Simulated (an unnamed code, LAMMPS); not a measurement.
# Squeezing and shearing a frame of amorphous poly(ether ketone) (as short chains C41O6H30) from 400 K (154 atoms), part 2 of 3

How stiff is a frame of amorphous poly(ether ketone) (as short chains C41O6H30) from 400 K (154 atoms), and how do its levels respond to strain?

unnamed code; Kohn-Sham DFT, PBE+D4, PAW (set soft_2), plane waves.

The cell: 82 C, 12 O and 60 H. The network of contacts between molecules at the start is that of the classical potential that made the cell. The Brillouin zone is sampled at Γ only.

So far. Step 2 (Single point at the start): The r.m.s. force at the start is 1.0 eV/Å. Step 3 (Cell and atoms relaxed): The relaxation converged after 36 steps, with a largest force component of 0.040 eV/Å.

**4. Single point at the relaxed geometry**

One more single point at the end of the walk gives the fuller output and checks the residual forces.

File input.yaml:

```yaml
crystal:
  lattice:
    - [12.00343, 0.19925, 0.04392]
    - [0.19925, 12.49623, 0.07597]
    - [0.04392, 0.07597, 11.00979]
  atoms:
    - { symbol: C, position: [0.19924, 0.39869, 0.14279] }
    - { symbol: C, position: [0.27421, 0.33907, 0.23064] }
    - { symbol: C, position: [0.37201, 0.28618, 0.18929] }
    - { symbol: C, position: [0.44528, 0.23555, 0.26996] }
    - { symbol: C, position: [0.42447, 0.23811, 0.39555] }
    - { symbol: C, position: [0.32551, 0.28805, 0.43765] }
    [... 142 atom lines left out ...]
    - { symbol: H, position: [0.26995, 0.85745, 0.14248] }
    - { symbol: H, position: [0.97237, 0.72282, 0.29629] }
    - { symbol: H, position: [0.9537, 0.61299, 0.11364] }
    - { symbol: H, position: [0.21625, 0.98704, 0.28528] }
    - { symbol: H, position: [0.30134, 0.87645, 0.34223] }
    - { symbol: H, position: [0.21229, 0.95278, 0.44344] }
kpoints:
  mp_grid: { grid: [1, 1, 1] }
hamiltonian:
  xc: pbe
  dispersion: d4
scf:
  occupations: { method: fermi_dirac, width: 0.025 }
output:
  forces: true
  stress: true
  populations: true
  dos:
    method: { smearing: { sigma: 0.1 } }
    de: 0.1
    projected: { site_lists: { C: [C], H: [H], O: [O] } }
  eigenvalues: true
  write_density: true
  write_potential: true
  volumetric_format: npy
  elf: true
```

Started as:

```console
$ dft run input.yaml --threads 4 --pin off --max-ram 8192MiB --backend cpu --events-out ev --progress --plain --runs-dir out
```

Numbers of over 12 decimals in the logs are rounded to 6 here.

Output:

```text
[...]
Crystal: 154 atoms, lattice volume = 1650.913 Å³
Basis set: ecut = 420 eV, 32243 PW (Γ), exchange–correlation on 162×180×150 points (8 copies of the dense FFT grid, shifted against one another)
Bands: 384, of which v1, the nominal top of the filled ones, is band 230 counted from 1 (229 counted from 0)
Symmetry: 1 space group operations
[...]
k-points: 1
[...]
SCF iter   1: F=—  HF=-28337.823381 eV  |F-HF|=—  |Δ(HF+E_count)|=         —  Δρ=5.16e-3  dr2=5.18e-1  ethr=1.77e-3  ⟨swp⟩=6.0  Hψ=1755  notcnv=0  defer=59
[...]
SCF iter  10: F=-28337.739961 eV  HF=-28337.739961 eV  |F-HF|=3.47e-8  |Δ(HF+E_count)|=   9.17e-8  Δρ=2.26e-6  dr2=7.95e-8  ethr=2.17e-11  ⟨swp⟩=19.0  Hψ=3420  notcnv=0
SCF 1 converged in 10 iterations: F = -28337.739961 eV  dr2 = 7.95e-8
[...]
WARN: The input density's exchange-correlation potential varies sharply where the density is thin. Do not read a vacuum level from v_tot or v_xc, or from such a field of the output density. On a cell that repeats whose density bears no net charge and no dipole along the vacuum's axis use v_es (v_loc + v_h of the components); [...]
SCF converged after 10 iterations
Free energy (F): -28337.739961 eV
[...]
Internal energy: -28337.739961 eV  (E = F + TS)
E sigma→0 (E₀):  -28337.739961 eV
Fermi energy:    1.774576 eV
[...]
--- Forces (eV/Å), atoms counted from 1 ---
  atom   1  C      0.01092889     0.00202631     0.00321020
  atom   2  C     -0.00082983     0.00088545    -0.00634780
  atom   3  C      0.00094804     0.00325607    -0.00841028
  atom   4  C      0.00118011    -0.00363899    -0.00104782
  atom   5  C     -0.00338572    -0.00308267     0.01197381
  atom   6  C      0.00428353     0.00767882    -0.00478944
  atom   7  C     -0.00074565     0.00155555     0.01125743
  atom   8  C     -0.00299957     0.00218763    -0.00190711
  atom   9  O      0.00503271     0.00345371    -0.00028818
  atom  10  C     -0.00278150     0.00890967     0.00007658
  atom  11  C      0.00338350    -0.01010613     0.00106573
  atom  12  C     -0.00211124     0.00431444    -0.00396593
  atom  13  C      0.00139288    -0.00186707     0.00981403
  atom  14  C     -0.00309835     0.00312213    -0.00076516
[...]
atom 153  H     -0.00401938     0.00303497    -0.00135014
  atom 154  H     -0.00174768    -0.00156976    -0.00709173
  max |Σ_I F_I| component: 6.83e-5 eV/Å
--- Stress (GPa, compression-positive) ---
        0.004407       0.011362      -0.005478
        0.011361      -0.001038       0.020205
       -0.005477       0.020205      -0.007608
  P = ⅓ Tr σ = -0.0014 GPa (-0.014 kbar)
--- Band table (eV) ---
[...]
--- Löwdin populations: 154 sites ---
  site symbol       q [e]
     0      C      4.4558
     1      C      3.9253
     2      C      4.1371
[...]
153      H      0.7891
  spilling = 0.012090 (of n_electrons = 460.000000)
```

Wall time 28 s (4 threads of Arm Neoverse V2, shared host); peak memory 2 GiB; 1.8 min of CPU time.

The program notes that the exchange-correlation potential is rough where the density is thin.

Numbers from this run:

```yaml
free_energy: -28337.7400 eV
free_energy_per_atom: -184.0113 eV/atom
scf_cycles: 10
pressure: -0.001413 GPa
r_m_s_force_component: 0.00694 eV/Å
longest_force: 0.04866 eV/Å
fermi_energy: 1.775 eV
spacing_of_highest_filled_and_lowest_empty_level: 2.527 eV
spilling_of_the_projection: 0.01209
```

Löwdin charges by element and coordination (they lack the spilled electrons, 0.036 e an atom on average):

```
element  coordination  atoms  mean charge (e)  spread   least    most
      C           all     82          -0.0328   0.186  -0.464   0.403
      C             3     78          -0.0169   0.174  -0.186   0.403
      C             4      4           -0.344   0.116  -0.464  -0.221
      H           all     60            0.202  0.0084   0.184   0.219
      O           all     12           -0.321   0.076  -0.404  -0.225
      O             1      6           -0.396  0.0089  -0.404  -0.383
      O             2      6           -0.246  0.0143  -0.269  -0.225
```

States in the cell by windows of 1 eV, zero at the Fermi level; the larger projections on atomic orbitals stand beside the total:

```
from (eV)  to (eV)  total   C p   H s   O p
      -10       -9   22.8  13.4   3.4   2.1
       -9       -8   16.5  11.0   1.6   2.2
       -8       -7   30.9  20.9   3.0   4.6
       -7       -6   62.3  37.7  12.3   6.9
       -6       -5   50.3  34.0   5.8   8.4
       -5       -4   43.0  29.1   6.1   6.9
       -4       -3   22.3  13.5   3.4   5.0
       -3       -2   32.9  30.3   0.2   2.0
       -2       -1   27.1  13.9   0.4  12.1
       -1        1    0.0   0.0   0.0   0.0
        1        2   12.0   8.8   0.1   2.7
        2        3   26.0  23.7   0.3   0.3
        3        4   13.0  10.1   1.0   0.3
        4        5   26.9  11.2   5.0   1.1
```

Between -24 and -10 eV lie 152 more states.

The levels nearest the highest filled one (over half full), pooled over k-points and spins:

```
level less the highest filled one (eV)  occupation
                                -0.238           2
                                -0.201           2
                                -0.185           2
                                -0.139           2
                               -0.0371           2
                                     0           2
                                  2.53           0
                                  2.60           0
                                  2.67           0
                                  2.85           0
                                  2.88           0
                                  3.01           0
```

Electrostatic potential energy in the bc plane at fractional x = 0.207, with atoms of C and O and H within 0.2 Å of it. With pseudopotentials it is smooth inside the atoms' cores, unlike the true potential.

Ten even steps from '0' (-44 eV) to '9' (7 eV), each cell a mean:
```
99999999999999999999999987679999999
99999999999999999999999999899999999
99999999999999999999999999999999999
99987558999999988988767899999999999
99873004899999824545646877899999999
99874001138999855100677742689999999
99988761006999997302788854689999999
99999996348999999766888741379999999
99999999999999999866888710057899999
99999999999999999988887763452799999
99999999999999999999988888987899999
99999999999999999999999999999999999
99999999999999999999999999999999746
99999999999888999999999999999998625
99999999998545899999999999999973137
89999999997436899999999999999860006
59999999998778999999999999999885343
59999999999888999999999999999998884
99999999999877789999999999988899999
99999999999862158999999999842489999
99999999999850027999999999610079999
99999999999874367999999997532489999
99999999999988888999999971037899999
99999999999999999999999971038999999
```
Columns run along b (12.5 Å; values clipped at the 3rd and 97th percentile), rows up along c (11.0 Å). Atoms in or near the plane, at fractional coordinates: C at (0.40, 0.14), C at (0.16, 0.79), O at (0.24, 0.72), C at (0.73, 0.64), C at (0.52, 0.75), C at (0.81, 0.14), C at (0.92, 0.35), H at (0.80, 0.60), H at (0.44, 0.79), H at (0.99, 0.29), H at (0.95, 0.44).

ELF in the bc plane at fractional x = 0.207, with atoms of C and O and H within 0.2 Å of it. It is the smooth field of the valence electrons, not physical close to the nuclei.

Values in units of 1e-1, 13 rows by 16 columns, each cell a mean:
```
1.5 0.4 1.1 0.8 0.1 0.5 0.3 0.1 0.3 1.2 0.9 5.7 8.4 2.7 0.1 0.6
1.3 1.1 4.3 3.3 0.6 0.1 3.3 4.3 2.2 5.2 4.3 1.9 1.7 0.4 0.1 0.8
4.5 6.7 4.6 6.3 5.6 1.4 7.4 9.6 5.9 7.6 7.2 6.4 5.3 1.5 0.1 1.5
4.6 4.8 4.9 6.6 7.5 3.6 2.9 6.5 5.2 4.3 3.2 7.6 5.2 0.8 0.0 1.3
2.1 1.1 1.1 5.8 5.9 1.5 0.3 3.7 7.4 4.8 4.7 4.5 7.3 7.4 1.0 0.7
0.7 2.7 0.6 0.4 0.4 0.1 0.3 3.1 4.9 6.4 7.0 5.9 8.6 8.4 0.9 0.4
3.3 0.2 0.1 0.5 0.9 0.9 1.3 0.3 0.4 1.2 1.7 0.6 1.3 0.8 5.1 8.9
5.3 0.2 0.1 2.1 4.2 7.2 8.7 2.9 0.0 1.0 2.1 0.4 0.5 1.6 6.4 9.3
7.3 2.1 0.1 2.1 5.9 7.0 6.4 1.7 0.0 0.1 0.2 0.2 1.4 3.7 4.0 7.5
9.9 4.4 0.0 1.3 5.2 5.5 2.7 1.2 0.2 0.0 0.1 2.2 3.9 1.7 2.5 9.0
4.0 0.8 0.0 0.6 2.4 6.6 5.3 5.4 1.5 0.0 0.2 3.5 6.5 5.4 3.0 1.7
0.0 0.0 0.0 0.1 2.4 7.6 5.6 8.5 3.7 0.4 2.7 6.1 7.0 5.7 5.8 0.6
0.8 0.2 0.1 0.1 2.6 7.6 4.8 5.7 1.5 0.9 4.3 5.5 6.2 4.4 1.3 0.2
```
Columns run along b (12.5 Å), rows up along c (11.0 Å). Atoms in or near the plane, at fractional coordinates: C at (0.40, 0.14), C at (0.16, 0.79), O at (0.24, 0.72), C at (0.73, 0.64), C at (0.52, 0.75), C at (0.81, 0.14), C at (0.92, 0.35), H at (0.80, 0.60), H at (0.44, 0.79), H at (0.99, 0.29), H at (0.95, 0.44).

Between filled and empty levels lie 2.53 eV (at Γ alone); a semilocal functional tends to put such gaps too low. It is the spacing of short capped chains, not of the long polymer. In a disordered cell it changes from sample to sample, and tail or defect levels can set it. Mean Löwdin charges: C -0.03, H +0.20, O -0.32 e (they miss 1.2 % of the electrons, so they add up to more than the cell's charge). The largest share in the top eV of filled states is C p (60 % of the projected weight), and in the lowest eV of empty states C p (77 % of the projected weight).

**5. Volume -3 %**

The relaxed cell is scaled evenly and the atoms are relaxed again; the stress at the end gives one point of P(V).

input.yaml, the sections that differ from step 4:

```yaml
crystal:
  lattice:
    - [11.88217, 0.19724, 0.04348]
    - [0.19724, 12.37, 0.0752]
    - [0.04348, 0.0752, 10.89857]
  atoms:
    [... the 154 atom lines of step 4 ...]
output:
  forces: true
  eigenvalues: true
  stress: true
relax:
  f_tol: 0.05
  max_steps: 70
# kpoints, hamiltonian, scf: as in step 4
```

Output:

```text
Warning: output.stress: scf.convergence.dr2_threshold = 1e-7 eV (the SCF's general default) is looser than the 1.08e-8 eV advised for a printed stress (1e-10 eV for each atom of the cell: 154, of which 108 are counted). What an SCF threshold leaves in a stress goes as its square root, and in the free energy as the threshold itself, and one threshold admits the most on a small cell: [...]
[...]
Crystal: 154 atoms, lattice volume = 1601.385 Å³
Basis set: ecut = 420 eV, 31317 PW (Γ), exchange–correlation on 160×180×150 points (8 copies of the dense FFT grid, shifted against one another)
Bands: 384, of which v1, the nominal top of the filled ones, is band 230 counted from 1 (229 counted from 0)
Symmetry: 1 space group operations
[...]
k-points: 1
[...]
SCF iter   1: F=—  HF=-28337.194717 eV  |F-HF|=—  |Δ(HF+E_count)|=         —  Δρ=5.32e-3  dr2=5.26e-1  ethr=1.77e-3  ⟨swp⟩=6.0  Hψ=1757  notcnv=0  defer=59
[...]
SCF iter   7: F=-28337.104281 eV  HF=-28337.104283 eV  |F-HF|=2.28e-6  |Δ(HF+E_count)|=   1.38e-5  Δρ=2.62e-5  dr2=1.20e-5  ethr=1.36e-8  ⟨swp⟩=15.0  Hψ=2491  notcnv=0
SCF 1 converged in 7 iterations: F = -28337.104281 eV  dr2 = 1.20e-5
[...]
relax step   1: F+E_penalty+E_count = -28337.10428088 eV  Δ(F+E_penalty+E_count) = +0.000e0 eV  max|allowed force component| = 9.918e-1 eV/Å  Δτ_max = 0.0000 Å  (7 SCF iters, dr2 threshold 6.25e-5 eV, accepted)
[...]
relax step   2: F+E_penalty+E_count = -28337.64423339 eV  Δ(F+E_penalty+E_count) = -5.400e-1 eV  max|allowed force component| = 2.209e-1 eV/Å  Δτ_max = 0.0626 Å  (6 SCF iters, dr2 threshold 6.15e-5 eV, accepted)
[...]
relax step   3: F+E_penalty+E_count = -28337.69765580 eV  Δ(F+E_penalty+E_count) = -5.342e-2 eV  max|allowed force component| = 8.211e-2 eV/Å  Δτ_max = 0.0712 Å  (8 SCF iters, dr2 threshold 3.05e-6 eV, accepted)
[...]
relax step   4: F+E_penalty+E_count = -28337.70380178 eV  Δ(F+E_penalty+E_count) = -6.146e-3 eV  max|allowed force component| = 4.807e-2 eV/Å  Δτ_max = 0.0421 Å  (9 SCF iters, accepted)
SCF converged after 9 iterations
Free energy (F): -28337.703802 eV
[...]
Internal energy: -28337.703802 eV  (E = F + TS)
E sigma→0 (E₀):  -28337.703802 eV
Fermi energy:    1.968509 eV
[...]
--- Forces (eV/Å), atoms counted from 1 ---
  atom   1  C     -0.00782927     0.00792521    -0.01248290
  atom   2  C      0.01409067    -0.00300970     0.01400074
  atom   3  C     -0.00279195    -0.00074600     0.00923196
  atom   4  C     -0.00493692     0.00185200     0.01656761
  atom   5  C     -0.01863503    -0.00309426    -0.01147643
  atom   6  C      0.00056100     0.00597971    -0.01250011
  atom   7  C      0.01272914     0.00891863    -0.00986652
  atom   8  C      0.03383649    -0.00368251    -0.02337768
  atom   9  O     -0.01375893     0.03086203     0.00887872
  atom  10  C      0.00357325     0.01593381     0.00682877
  atom  11  C      0.01026280    -0.00894492     0.00179635
  atom  12  C      0.00326070    -0.01370045     0.00271962
  atom  13  C     -0.01501971     0.00814623    -0.03654165
  atom  14  C     -0.00210328     0.00802467    -0.00067607
[...]
atom 153  H     -0.01859440     0.00697442     0.00097669
  atom 154  H     -0.00090660    -0.00721422    -0.01923180
  max |Σ_I F_I| component: 1.04e-4 eV/Å
--- Stress (GPa, compression-positive) ---
        0.147441       0.000458      -0.005564
        0.000458       0.158772       0.035089
       -0.005563       0.035089       0.084124
  P = ⅓ Tr σ = 0.1301 GPa (1.301 kbar)
--- Band table (eV) ---
[...]
--- Relaxed structure (4 steps of the walk, 4 accepted, 0 SCFs on fresh bases) ---
  F+E_penalty+E_count = -28337.70380178 eV   max|allowed force component| = 4.807e-2 eV/Å
  atoms:
    - { symbol: C, position: [0.198614, 0.399594, 0.134577] }
    - { symbol: C, position: [0.272708, 0.338019, 0.223661] }
    - { symbol: C, position: [0.370813, 0.283204, 0.182151] }
    - { symbol: C, position: [0.444113, 0.231547, 0.264017] }
[...]
- { symbol: H, position: [0.216752, 0.963028, 0.445525] }
```

Wall time 85 s (4 threads); peak memory 2 GiB.

The program notes that the SCF threshold is loose for the stress.

The relaxation converged after 4 steps, 0.600 eV below its start, with a largest force component of 0.048 eV/Å.

Volume -3 %: the energy stands 0.0362 eV above that of the reference, at a pressure of 0.130 GPa.

**6. Volume +3 %**

The relaxed cell is scaled to another volume.

Input and log are left out; they have the form of those shown for this kind of step.

Wall time 4.7 min (4 threads of Arm Neoverse V2, shared host); peak memory 2.1 GiB; 18 min of CPU time.

The relaxation converged after 13 steps, 0.574 eV below its start, with a largest force component of 0.018 eV/Å.

Volume +3 %: the energy stands 0.00872 eV above that of the reference, at a pressure of -0.153 GPa.

**7. Volume -6 %**

The relaxed cell is scaled to another volume.

Input and log are left out; they have the form of those shown for this kind of step.

It took 5.1 min on 4 threads of Arm Neoverse V2, shared host; peak memory 2 GiB; 20 min of CPU time.

The relaxation converged after 15 steps, 2.57 eV below its start, with a largest force component of 0.032 eV/Å.

Volume -6 %: the energy stands 0.120 eV above that of the reference, at a pressure of 0.457 GPa.

**8. Volume +6 %**

The relaxed cell is scaled to another volume.

input.yaml, the sections that differ from step 5:

```yaml
crystal:
  lattice:
    - [12.23885, 0.20316, 0.04478]
    - [0.20316, 12.74132, 0.07746]
    - [0.04478, 0.07746, 11.22572]
  atoms:
    [... the 154 atom lines of step 4 ...]
# kpoints, hamiltonian, scf, output, relax: as in step 5
```

Output:

```text
[...]
Crystal: 154 atoms, lattice volume = 1749.968 Å³
Basis set: ecut = 420 eV, 34215 PW (Γ), exchange–correlation on 180×180×160 points (8 copies of the dense FFT grid, shifted against one another)
Bands: 384, of which v1, the nominal top of the filled ones, is band 230 counted from 1 (229 counted from 0)
Symmetry: 1 space group operations
[...]
k-points: 1
[...]
SCF iter   1: F=—  HF=-28335.579392 eV  |F-HF|=—  |Δ(HF+E_count)|=         —  Δρ=4.93e-3  dr2=5.14e-1  ethr=1.77e-3  ⟨swp⟩=6.0  Hψ=1754  notcnv=0  defer=57
[...]
SCF iter   6: F=—  HF=-28335.501516 eV  |F-HF|=—  |Δ(HF+E_count)|=   1.57e-5  Δρ=7.90e-5  dr2=1.26e-4  ethr=1.43e-7  ⟨swp⟩=2.0  Hψ=461  notcnv=0  defer=148
SCF iter   7: F=-28335.501526 eV  HF=-28335.501531 eV  |F-HF|=4.40e-6  |Δ(HF+E_count)|=   1.48e-5  Δρ=2.92e-5  dr2=1.72e-5  ethr=1.36e-8  ⟨swp⟩=16.0  Hψ=2430  notcnv=0
SCF 1 converged in 7 iterations: F = -28335.501526 eV  dr2 = 1.72e-5
[...]
relax step   1: F+E_penalty+E_count = -28335.50152610 eV  Δ(F+E_penalty+E_count) = +0.000e0 eV  max|allowed force component| = 1.660e0 eV/Å  Δτ_max = 0.0000 Å  (7 SCF iters, dr2 threshold 6.25e-5 eV, accepted)
[...]
relax step   2: F+E_penalty+E_count = -28337.42219631 eV  Δ(F+E_penalty+E_count) = -1.921e0 eV  max|allowed force component| = 4.241e-1 eV/Å  Δτ_max = 0.1181 Å  (7 SCF iters, dr2 threshold 1.00e-4 eV, accepted)
[...]
relax step   3: F+E_penalty+E_count = -28337.62398644 eV  Δ(F+E_penalty+E_count) = -2.018e-1 eV  max|allowed force component| = 1.449e-1 eV/Å  Δτ_max = 0.0941 Å  (7 SCF iters, dr2 threshold 1.12e-5 eV, accepted)
relax step   4: F+E_penalty+E_count = -28337.63842506 eV  Δ(F+E_penalty+E_count) = -1.444e-2 eV  max|allowed force component| = 9.063e-2 eV/Å  Δτ_max = 0.0533 Å  (9 SCF iters, accepted)
relax step   5: F+E_penalty+E_count = -28337.64665633 eV  Δ(F+E_penalty+E_count) = -8.231e-3 eV  max|allowed force component| = 2.449e-2 eV/Å  Δτ_max = 0.0473 Å  (9 SCF iters, accepted)
relax step   6: F+E_penalty+E_count = -28337.65481048 eV  Δ(F+E_penalty+E_count) = -8.154e-3 eV  max|allowed force component| = 8.316e-2 eV/Å  Δτ_max = 0.1214 Å  (10 SCF iters, accepted)
relax step   7: F+E_penalty+E_count = -28337.65822012 eV  Δ(F+E_penalty+E_count) = -3.410e-3 eV  max|allowed force component| = 8.192e-2 eV/Å  Δτ_max = 0.0714 Å  (9 SCF iters, accepted)
relax step   8: F+E_penalty+E_count = -28337.66278941 eV  Δ(F+E_penalty+E_count) = -4.569e-3 eV  max|allowed force component| = 4.732e-2 eV/Å  Δτ_max = 0.1351 Å  (7 SCF iters, dr2 threshold 6.51e-6 eV, accepted)
relax step   9: F+E_penalty+E_count = -28337.66279086 eV  Δ(F+E_penalty+E_count) = -1.444e-6 eV  max|allowed force component| = 4.723e-2 eV/Å  Δτ_max = 0.0000 Å  (5 SCF iters, accepted)
relax step  10: F+E_penalty+E_count = -28337.66474958 eV  Δ(F+E_penalty+E_count) = -1.959e-3 eV  max|allowed force component| = 2.943e-2 eV/Å  Δτ_max = 0.0746 Å  (9 SCF iters, accepted)
[...]
relax step  11: F+E_penalty+E_count = -28337.66673676 eV  Δ(F+E_penalty+E_count) = -1.987e-3 eV  max|allowed force component| = 3.983e-2 eV/Å  Δτ_max = 0.0937 Å  (9 SCF iters, accepted)
SCF converged after 9 iterations
Free energy (F): -28337.666737 eV
[...]
Internal energy: -28337.666737 eV  (E = F + TS)
E sigma→0 (E₀):  -28337.666737 eV
Fermi energy:    1.425255 eV
[...]
Σ components = -28337.666737   (vs F -28337.666737, Δ=0.00e0)
--- Forces (eV/Å), atoms counted from 1 ---
  atom   1  C      0.00809713    -0.00372090     0.00401157
  atom   2  C     -0.00597063     0.00606208    -0.01363581
  atom   3  C     -0.00169637    -0.00169097    -0.00070330
  atom   4  C     -0.00227620    -0.00046237    -0.00760287
[...]
atom 154  H      0.00441531     0.00386415     0.00175045
  max |Σ_I F_I| component: 1.05e-4 eV/Å
--- Stress (GPa, compression-positive) ---
       -0.230189       0.039619      -0.004008
        0.039619      -0.206619      -0.003020
       -0.004008      -0.003022      -0.292061
  P = ⅓ Tr σ = -0.2430 GPa (-2.430 kbar)
--- Band table (eV) ---
[...]
--- Relaxed structure (11 steps of the walk, 11 accepted, 0 SCFs on fresh bases) ---
  F+E_penalty+E_count = -28337.66673676 eV   max|allowed force component| = 3.983e-2 eV/Å
  atoms:
    - { symbol: C, position: [0.207981, 0.392991, 0.164001] }
    - { symbol: C, position: [0.284546, 0.338317, 0.250388] }
    - { symbol: C, position: [0.382300, 0.289565, 0.209990] }
    - { symbol: C, position: [0.455387, 0.241574, 0.289157] }
[...]
- { symbol: H, position: [0.190163, 0.923291, 0.438694] }
```

Run time: 4 min. Hardware: 4 threads; peak memory 2.2 GiB; 15 min of CPU time.

The relaxation converged after 11 steps, 2.17 eV below its start, with a largest force component of 0.040 eV/Å.

Volume +6 %: the energy stands 0.0732 eV above that of the reference, at a pressure of -0.243 GPa.

[end of part 2 of 3]

[Logs are printed without paths, hosts, clocks, repeated set-up lines and the standing remarks that a program may print on its own settings, such as how far it seeks lower states.]

[Hosts, paths, dates, database ids (printed as entryN), source tags and the programs' standing remarks are cut or masked in the printed files.]
